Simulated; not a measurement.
**1T-HgBrI monolayer in a perpendicular field**

Aim: how the 1T-HgBrI monolayer screens a field along its normal, and what the field does to its bands. A positive field points along +c.

Method: plane-wave DFT, PBE-D3(BJ), built-in PAW.

**1. The structure**

The cell holds 3 atoms: 1 I, 1 Hg and 1 Br. Its edges and angles: a = 3.576 Å, b = 3.576 Å, c = 37.047 Å, α = 90.0°, β = 90.0°, γ = 120.0°. Vacuum lies along c.

**2. Relaxing the slab**

The starting cell is a guess, so the in-plane lattice and the atoms are relaxed first, with the slab cut off from its images along the normal.

Input file input.yaml:

```yaml
crystal:
  lattice:
    - [3.575914, 0.0, 0.0]
    - [-1.787957, 3.0968323657, 0.0]
    - [0.0, 0.0, 37.0467907673]
  atoms:
    - { symbol: I, position: [0.6666666667, 0.3333333333, 0.4588791538] }
    - { symbol: Hg, position: [0.0, 0.0, 0.5043243863] }
    - { symbol: Br, position: [0.3333333333, 0.6666666667, 0.5411208462] }
  periodic: [true, true, false]
kpoints:
  mp_grid: { grid: [12, 12, 1] }
hamiltonian:
  xc: pbe
  dispersion: d3bj
scf:
  occupations: { method: fermi_dirac, width: 0.05 }
  convergence: { dr2_threshold: 1.0e-09 }
relax:
  f_tol: 0.004
  max_steps: 90
  cell: {}
output:
  write_potential: true
  write_density: true
  volumetric_format: npy
```

Run with:

```sh
> dft run input.yaml --threads 2 --pin off --max-ram 3072MiB --backend cpu --events-out ev --progress --plain --runs-dir out
```

Numbers of over 12 decimals in the logs are rounded to 6 here.

Output:

```text
Warning: relax.cell: scf.convergence.dr2_threshold = 1e-9 eV is looser than the 1.76243804535e-10 eV advised for a relaxation that steers and ends on the stress (1e-10 eV for each atom of the cell: 3, times the square of relax.cell.stress_2d_tol = 0.05 N/m over 13.0 Å (the atoms' height at the walk's start and 5 Å past either face), 3.832e-2 GPa, over a crystal's default 0.05). What an SCF threshold leaves in a stress goes as its square root, and in the free energy as the threshold itself, and one threshold admits the most on a small cell: [figures from the program's tests cut] Set scf.convergence.dr2_threshold to 1.76243804535e-10 eV or tighter. [rest of the remark cut]
Engine: dft, x86_64-unknown-linux-gnu
Pseudopotentials: kind: paw
Pseudopotential: I, paw, valence charge 17, recommended cutoff 420 eV (normal), I.paw
Pseudopotential: Hg, paw, valence charge 20, recommended cutoff 420 eV (normal), Hg.paw
Pseudopotential: Br, paw, valence charge 7, recommended cutoff 420 eV (normal), Br.paw
Functional definition: PBE
  parameter kappa = 0.804
  parameter beta = 0.066725
  exchange = pbe_x(kappa = kappa, mu = beta*pi^2/3)
  correlation = pbe_c(beta = beta)
Crystal: 3 atoms, lattice volume = 410.256 Å³
Basis set: ecut = 420 eV, 7893 PW (Γ), exchange–correlation on 48×48×500 points (8 copies of the dense FFT grid, shifted against one another)
Bands: 27, of which v1, the nominal top of the filled ones, is band 22 counted from 1 (21 counted from 0)
Symmetry: 6 space group operations
Space group: P3m1 (ITA 156), of the structure as read, at distance tolerance 7.4e-5 Å
k-points: 19 of 144 (time reversal used)
Non-local potential: I, projectors of the file, l = 0: 2, l = 1: 2, l = 2: 2, l = 3: 2
Non-local potential: Hg, projectors of the file, l = 0: 3, l = 1: 2, l = 2: 2, l = 3: 1
Non-local potential: Br, projectors of the file, l = 0: 2, l = 1: 2, l = 2: 2
PAW form: soft (Blöchl's): semilocal exchange-correlation on the pseudo side does not see the compensation charge
PAW one-centre angular grid: I, 590 points (default); XC on 64 Gauss nodes
PAW one-centre angular grid: Hg, 590 points (default); XC on 64 Gauss nodes
PAW one-centre angular grid: Br, 110 points (default); XC on 64 Gauss nodes
Initial density: superposition of atomic densities (neutral atoms: chi_scale 0, normalization atom), corrected by the library's trained network
Initial wavefunctions: pseudopotential atomic-orbital guess
Functional: x = pbe(κ = 0.804, μ = 0.219515), c = pbe(β = 0.066725)
SCF iter   1: F=—  HF=-24108.244343 eV  |F-HF|=—  |Δ(HF+E_count)|=         —  Δρ=1.00e-3  dr2=8.66e-3  ethr=1.77e-3  ⟨swp⟩=19.8  Hψ=5036  notcnv=0
preconditioner: auto → Resta (q_TF=auto, 1.881 Å⁻¹)  ε∞=1.6  [insulator: Δε(μ)=1.092 eV  Ē_g=12.118 eV  σ=0.050 eV  W_gap=1.00  n_scr=22 (ndim 8)  ℏωp=9.3 eV  f_vac=0.809  D(μ)=0.00/eV (n_scr^D=0)  ε∞_Penn≈1.6  vacuum switching on, ρ_ref=1.1e-2 e/Å³]
SCF iter   2: F=—  HF=-24108.249150 eV  |F-HF|=—  |Δ(HF+E_count)|=   4.81e-3  Δρ=6.11e-4  dr2=1.05e-2  ethr=1.97e-5  ⟨swp⟩=4.2  Hψ=1616  notcnv=0  defer=12
SCF iter   3: F=—  HF=-24108.248121 eV  |F-HF|=—  |Δ(HF+E_count)|=   1.03e-3  Δρ=3.23e-4  dr2=1.56e-3  ethr=1.97e-5  ⟨swp⟩=4.3  Hψ=1114  notcnv=0  defer=12
SCF iter   4: F=—  HF=-24108.248162 eV  |F-HF|=—  |Δ(HF+E_count)|=   4.10e-5  Δρ=1.45e-4  dr2=1.44e-4  ethr=3.55e-6  ⟨swp⟩=3.1  Hψ=911  notcnv=0  defer=12
SCF iter   5: F=—  HF=-24108.248207 eV  |F-HF|=—  |Δ(HF+E_count)|=   4.56e-5  Δρ=4.97e-5  dr2=7.37e-6  ethr=3.27e-7  ⟨swp⟩=3.3  Hψ=1067  notcnv=0  defer=12
SCF iter   6: F=—  HF=-24108.248195 eV  |F-HF|=—  |Δ(HF+E_count)|=   1.23e-5  Δρ=1.59e-5  dr2=7.99e-7  ethr=1.68e-8  ⟨swp⟩=3.4  Hψ=1229  notcnv=0  defer=12
SCF iter   7: F=—  HF=-24108.248174 eV  |F-HF|=—  |Δ(HF+E_count)|=   2.13e-5  Δρ=4.16e-6  dr2=6.22e-8  ethr=1.81e-9  ⟨swp⟩=3.2  Hψ=974  notcnv=0  defer=12
SCF iter   8: F=—  HF=-24108.248174 eV  |F-HF|=—  |Δ(HF+E_count)|=   1.61e-7  Δρ=9.39e-7  dr2=3.55e-9  ethr=1.41e-10  ⟨swp⟩=3.2  Hψ=1082  notcnv=0  defer=12
SCF iter   9: F=-24108.248174 eV  HF=-24108.248174 eV  |F-HF|=1.95e-9  |Δ(HF+E_count)|=   2.08e-8  Δρ=2.07e-7  dr2=1.59e-10  ethr=2.27e-12  ⟨swp⟩=13.6  Hψ=4339  notcnv=0
SCF 1 converged in 9 iterations: F = -24108.248174 eV  dr2 = 1.59e-10
  greatest PAW one-centre occupation: 1.000 electrons in one spin orbital (limit 2), on the Hg atom at site 1 (counted from 0), in its partial waves of l = 0
relax step   1: F+E_penalty+E_count = -24108.24817392 eV  Δ(F+E_penalty+E_count) = +0.000e0 eV  max|allowed force component| = 5.242e0 eV/Å  Δτ_max = 0.0000 Å  P = +25.825 N/m  Ω = 410.256 Å³  fix = [c, alpha, beta]  reactions: c +0.000 N/m  (9 SCF iters, accepted)
Crystal: 3 atoms, lattice volume = 421.465 Å³
Basis set: ecut = 420 eV, 8127 PW (Γ), exchange–correlation on 48×48×500 points (8 copies of the dense FFT grid, shifted against one another)
Initial density: handed on by an earlier stage of this run
Initial wavefunctions: those handed on with the density
iter 1 solved again at ethr=5.80e-5 eV; its pass at ethr=3.10e-3 eV (dr2=2.55e-2 eV) is discarded
SCF iter   1: F=—  HF=-24109.915071 eV  |F-HF|=—  |Δ(HF+E_count)|=         —  Δρ=2.84e-3  dr2=2.55e-2  ethr=5.80e-5  ⟨swp⟩=3.6  Hψ=4563  notcnv=0
preconditioner: auto → Resta (q_TF=auto, 1.872 Å⁻¹)  ε∞=1.6  [insulator: Δε(μ)=0.631 eV  Ē_g=11.501 eV  σ=0.050 eV  W_gap=1.00  n_scr=22 (ndim 8)  ℏωp=9.2 eV  f_vac=0.799  D(μ)=0.00/eV (n_scr^D=0)  ε∞_Penn≈1.6  vacuum switching on, ρ_ref=9.6e-3 e/Å³]
SCF iter   2: F=—  HF=-24109.909930 eV  |F-HF|=—  |Δ(HF+E_count)|=   5.14e-3  Δρ=1.35e-3  dr2=6.34e-3  ethr=5.79e-5  ⟨swp⟩=3.1  Hψ=1049  notcnv=0  defer=4
SCF iter   3: F=—  HF=-24109.910568 eV  |F-HF|=—  |Δ(HF+E_count)|=   6.38e-4  Δρ=6.82e-4  dr2=1.03e-2  ethr=1.44e-5  ⟨swp⟩=3.8  Hψ=1184  notcnv=0  defer=4
SCF iter   4: F=—  HF=-24109.909451 eV  |F-HF|=—  |Δ(HF+E_count)|=   1.12e-3  Δρ=2.68e-4  dr2=4.23e-4  ethr=1.44e-5  ⟨swp⟩=2.8  Hψ=834  notcnv=0  defer=4
SCF iter   5: F=—  HF=-24109.909507 eV  |F-HF|=—  |Δ(HF+E_count)|=   5.63e-5  Δρ=8.64e-5  dr2=3.72e-5  ethr=9.62e-7  ⟨swp⟩=3.1  Hψ=940  notcnv=0  defer=4
SCF iter   6: F=—  HF=-24109.909516 eV  |F-HF|=—  |Δ(HF+E_count)|=   9.52e-6  Δρ=3.07e-5  dr2=4.32e-6  ethr=8.47e-8  ⟨swp⟩=3.1  Hψ=970  notcnv=0  defer=4
SCF iter   7: F=—  HF=-24109.909481 eV  |F-HF|=—  |Δ(HF+E_count)|=   3.56e-5  Δρ=8.22e-6  dr2=6.56e-7  ethr=9.82e-9  ⟨swp⟩=3.1  Hψ=1018  notcnv=0  defer=6
SCF iter   8: F=—  HF=-24109.909481 eV  |F-HF|=—  |Δ(HF+E_count)|=   1.58e-8  Δρ=3.11e-6  dr2=2.75e-8  ethr=1.49e-9  ⟨swp⟩=3.5  Hψ=1044  notcnv=0  defer=6
[...]
relax step   9: F+E_penalty+E_count = -24111.12664810 eV  Δ(F+E_penalty+E_count) = -3.062e-5 eV  max|allowed force component| = 2.968e-4 eV/Å  Δτ_max = 0.0025 Å  P = -0.001 N/m  Ω = 543.593 Å³  energy of the carried Pulay correction = -5.290e-3 eV  fix = [c, alpha, beta]  reactions: c -0.000 N/m  (6 SCF iters, accepted)
relax step  10: F+E_penalty+E_count = -24111.15599762 eV  Δ(F+E_penalty+E_count) = -2.935e-2 eV  max|allowed force component| = 7.820e-4 eV/Å  Δτ_max = 0.0000 Å  P = +0.592 N/m  Ω = 543.593 Å³  fix = [c, alpha, beta]  reactions: c +0.000 N/m  stress off target by 5.92e-1 N/m on what of the cell is left free  SCF on the basis re-selected at this cell (its energy is not comparable with the rows above)  (11 SCF iters)
relax step  11: F+E_penalty+E_count = -24111.16363554 eV  Δ(F+E_penalty+E_count) = -7.638e-3 eV  max|allowed force component| = 7.662e-3 eV/Å  Δτ_max = 0.0236 Å  P = +0.222 N/m  Ω = 555.419 Å³  energy of the carried Pulay correction = -3.234e-4 eV  fix = [c, alpha, beta]  reactions: c +0.000 N/m  (8 SCF iters, accepted)
relax step  12: F+E_penalty+E_count = -24111.16472861 eV  Δ(F+E_penalty+E_count) = -1.093e-3 eV  max|allowed force component| = 7.326e-4 eV/Å  Δτ_max = 0.0122 Å  P = +0.012 N/m  Ω = 562.215 Å³  energy of the carried Pulay correction = -5.105e-4 eV  fix = [c, alpha, beta]  reactions: c +0.000 N/m  (9 SCF iters, accepted)
iter 1 solved again at ethr=2.29e-6 eV; its pass at ethr=3.10e-3 eV (dr2=1.01e-3 eV) is discarded
SCF iter   1: F=—  HF=-24111.154585 eV  |F-HF|=—  |Δ(HF+E_count)|=         —  Δρ=1.77e-4  dr2=4.82e-6  ethr=2.29e-6  ⟨swp⟩=4.2  Hψ=5939  notcnv=0
eigensolver tolerance schedule: the retry pair's looser diagonalisation over-reported the residual by 207.87 of it (diagonalisation noise at 0.18 of the residual, at the tolerance the schedule requests for it); recorded, not acted on — ethr = c·dr2/N_el stays at c = 1.0e-1
preconditioner: auto → Resta (q_TF=auto, 1.784 Å⁻¹)  ε∞=1.6  [insulator: Δε(μ)=1.573 eV  Ē_g=10.540 eV  σ=0.050 eV  W_gap=1.00  n_scr=50 (ndim 8)  ℏωp=8.0 eV  f_vac=0.806  D(μ)=0.00/eV (n_scr^D=0)  ε∞_Penn≈1.6  vacuum switching on, ρ_ref=8.1e-3 e/Å³]
SCF iter   2: F=—  HF=-24111.161623 eV  |F-HF|=—  |Δ(HF+E_count)|=   7.04e-3  Δρ=8.85e-5  dr2=1.27e-6  ethr=1.10e-8  ⟨swp⟩=4.1  Hψ=1427  notcnv=0
SCF iter   3: F=—  HF=-24111.164730 eV  |F-HF|=—  |Δ(HF+E_count)|=   3.11e-3  Δρ=2.23e-5  dr2=1.73e-6  ethr=2.89e-9  ⟨swp⟩=3.7  Hψ=1056  notcnv=0
SCF iter   4: F=—  HF=-24111.165054 eV  |F-HF|=—  |Δ(HF+E_count)|=   3.24e-4  Δρ=9.78e-6  dr2=4.40e-7  ethr=2.89e-9  ⟨swp⟩=3.1  Hψ=792  notcnv=0
SCF iter   5: F=—  HF=-24111.165157 eV  |F-HF|=—  |Δ(HF+E_count)|=   1.03e-4  Δρ=3.46e-6  dr2=2.11e-8  ethr=1.00e-9  ⟨swp⟩=2.2  Hψ=618  notcnv=0
SCF iter   6: F=—  HF=-24111.165183 eV  |F-HF|=—  |Δ(HF+E_count)|=   2.59e-5  Δρ=8.68e-7  dr2=1.50e-9  ethr=4.79e-11  ⟨swp⟩=3.1  Hψ=911  notcnv=0
iter 7 met the thresholds in force, and the SCF goes on: an eigenvalue changes by 18.42 meV, over its tolerance of 1.04 meV (output.eigenvalues, Limitations)
SCF iter   7: F=-24111.165186 eV  HF=-24111.165186 eV  |F-HF|=2.64e-7  |Δ(HF+E_count)|=   2.93e-6  Δρ=1.96e-7  dr2=1.40e-10  ethr=2.27e-12  ⟨swp⟩=22.1  Hψ=4670  notcnv=0
SCF iter   8: F=-24111.165186 eV  HF=-24111.165186 eV  |F-HF|=1.09e-8  |Δ(HF+E_count)|=   2.53e-7  Δρ=4.51e-8  dr2=8.56e-12  ethr=1.00e-12  ⟨swp⟩=10.3  Hψ=3340  notcnv=0
the search or the solves at the SCF's close seem to have found levels that the self-consistency loop had missed (the run counts 1). By its estimate they hold under 1e-12 electrons; where the run keeps them, the occupations were computed again with them
SCF 13 converged in 8 iterations: F = -24111.165186 eV  dr2 = 8.56e-12
relax step  13: F+E_penalty+E_count = -24111.16518591 eV  Δ(F+E_penalty+E_count) = -4.573e-4 eV  max|allowed force component| = 7.263e-4 eV/Å  Δτ_max = 0.0000 Å  P = +0.008 N/m  Ω = 562.215 Å³  fix = [c, alpha, beta]  reactions: c +0.000 N/m  stress off target by 7.97e-3 N/m on what of the cell is left free  SCF on the basis re-selected at this cell (its energy is not comparable with the rows above)  (8 SCF iters)
basis re-selected at this cell: Δ(F+E_penalty+E_count) = -4.573e-4 eV, ΔP = -0.004 N/m vs the last step (what re-selecting the basis moved, of the pressure what is left beyond the Pulay correction that the steps carried, after the strain that the cell walked since its last selection, with what the two solves' SCF thresholds leave and, on support functions, any second-order correction that the steps lacked; it is no m [...]
WARN: The output density's exchange-correlation potential varies sharply where the density is thin. Do not read a vacuum level from v_tot or v_xc, or from such a field of the output density. On a cell that repeats whose density bears no net charge and no dipole along the vacuum's axis use v_es (v_loc + v_h of the components); under efield.dipole_correction with no amplitude use v_es + v_field, which holds any externa [...]
SCF converged after 8 iterations
an eigenvalue changed by more than its tolerance at an iteration that met the thresholds in force, so the SCF went on 1 time: the last check found none over its tolerance
Free energy (F): -24111.165186 eV
Harris-Foulkes:  -24111.165186 eV  (|F-HF|=1.09e-8)
Internal energy: -24111.165186 eV  (E = F + TS)
E sigma→0 (E₀):  -24111.165186 eV
Entropy (-TS):   -0.000000 eV (-0.000 meV/atom)
Fermi energy:    -5.467928 eV
--- Per-component energies (eV) ---
  E_band       = -1447.415314
  E_kinetic    = 923.103955
  E_local      = -94989.938559  (includes V_loc(G=0)·N_el)
  E_nonlocal   = 53.572512
  E_hartree    = 46962.606241
  E_xc         = -610.575905
  E_vxc        = -491.284935  (∫ρ·V_xc dr)
  E_paw        = -17007.143920  (= ΣΔE_a)
  E_vpaw       = -868.081863  (= ΣTr[D̂ρ^β])
  E_aug_tail   = 0.000932  (compensation charges beyond the density's cutoff)
  E_ewald      = 40557.885330
  E_disp       = -0.675774  (pairwise vdW)
  E_smearing   = -0.000000  (= −TS)
  E_closure    = 0.000000  (closes the sum)
  Σ components = -24111.165186   (vs F -24111.165186, Δ=0.00e0)
--- Forces (eV/Å), atoms counted from 1 ---
  atom   1  I      0.00000000     0.00000000     0.00002206
  atom   2  Hg    -0.00000000     0.00000000    -0.00072633
  atom   3  Br    -0.00000000    -0.00000000     0.00070427
  max |Σ_I F_I| component: 5.57e-9 eV/Å
--- 2D stress c σ (N/m, compression-positive) ---
        0.007968       0.000000       0.000000
        0.000000       0.007968       0.000000
        0.000000       0.000000       0.000000
  P = ½ c Tr σ = 0.0080 N/m
--- Band table (eV; the first three rows and the last of 19) ---
  k-point 0: bands = [... 18 lower, -7.3211, -7.3211, -6.2608, -6.2608, -4.5674, -1.7324, -0.5966, -0.1182, ... 1 higher]
  k-point 1: bands = [... 18 lower, -7.4860, -7.3631, -6.5145, -6.2976, -4.3959, -1.4619, -0.5944, -0.1481, ... 1 higher]
  k-point 2: bands = [... 18 lower, -7.4860, -7.4704, -7.0181, -6.3827, -4.1281, -1.1159, -0.5283, -0.0335, ... 1 higher]
  k-point 18: bands = [... 18 lower, -8.6813, -8.5679, -7.1702, -6.8676, -4.1772, -0.3089, 0.2238, 1.2928, ... 1 higher]
  the weakly bound empty levels are not read free of the cell's end (no_gap_told)
--- Relaxed structure (11 steps of the walk, 10 accepted, 2 SCFs on fresh bases) ---
  F+E_penalty+E_count = -24111.16518591 eV   max|allowed force component| = 7.263e-4 eV/Å   (the final SCF, on the basis selected at the relaxed cell)
  cell:  # Å, volume = 562.2151 Å³
    - [4.186110, 0, 0]
    - [-2.093055, 3.625278, 0]
    - [0, 0, 37.0467907673]
  atoms:
    - { symbol: I, position: [0.666667, 0.333333, 0.455164] }
    - { symbol: Hg, position: [0, 0, 0.503457] }
    - { symbol: Br, position: [0.333333, 0.666667, 0.545704] }
```

The job ended after 57 s (2 threads of AMD EPYC 9R45, shared host; peak memory 0.89 GiB).

Relaxation path:

```tsv
step	energy less that of the first step (eV)	largest force component (eV/Å)	volume (Å³)
1	0.0000	5.2418	410.26
2	-1.6613	2.4441	421.47
3	-2.4994	0.9130	462.96
4	-2.8100	0.2831	506.33
5	-2.8774	0.0623	539.52
6	-2.8784	0.0314	543.83
7	-2.8784	0.0148	543.69
8	-2.8785	0.0120	543.39
9	-2.8785	0.0003	543.59
10*	-2.9078	0.0008	543.59
11	-2.9155	0.0077	555.42
12	-2.9166	0.0007	562.22
13*	-2.9170	0.0007	562.22
```

Relaxation steps marked * repeat the geometry before them on a plane-wave basis chosen anew for their cell, so energy and pressure can jump there. Relaxation step 8 was tried and not accepted.

The run keeps the 6 symmetry operations that it works with, so distortions that break them were not tested.

```tsv
cell as run	before	after	change
a (Å)	3.576	4.186	+17.1 %
b (Å)	3.576	4.186	+17.1 %
```

The atoms that moved most (Å, along periodic axes as changes of fractional coordinates times the final cell, across vacuum about the mean position):

```tsv
atom	dx	dy	dz	length
Br3	0.000	0.000	0.170	0.170
I1	0.000	0.000	-0.138	0.138
Hg2	0.000	0.000	-0.032	0.032
```

The relaxed structure:

```xyz
3
Lattice="4.1861 0.0000 0.0000 -2.0931 3.6253 0.0000 0.0000 0.0000 37.0468" Properties=species:S:1:pos:R:3
I     2.0931    1.2084   16.8624
Hg    0.0000    0.0000   18.6515
Br    0.0000    2.4169   20.2166
```

The lattice constant a goes from 3.576 to 4.186 Å.

[end of part 1 of 2]

[Logs are printed without paths, hosts, clocks, repeated set-up lines and the standing remarks that a program may print on its own settings, such as how far it seeks lower states.]

[Hosts, paths, dates, database ids (printed as entryN), source tags and the programs' standing remarks are cut or masked in the printed files.]

[Maps of the electrostatic potential energy from the program leave out the sawtooth potential of an applied field or a dipole correction, so their vacuum need not be flat; planar profiles and work functions include it.]
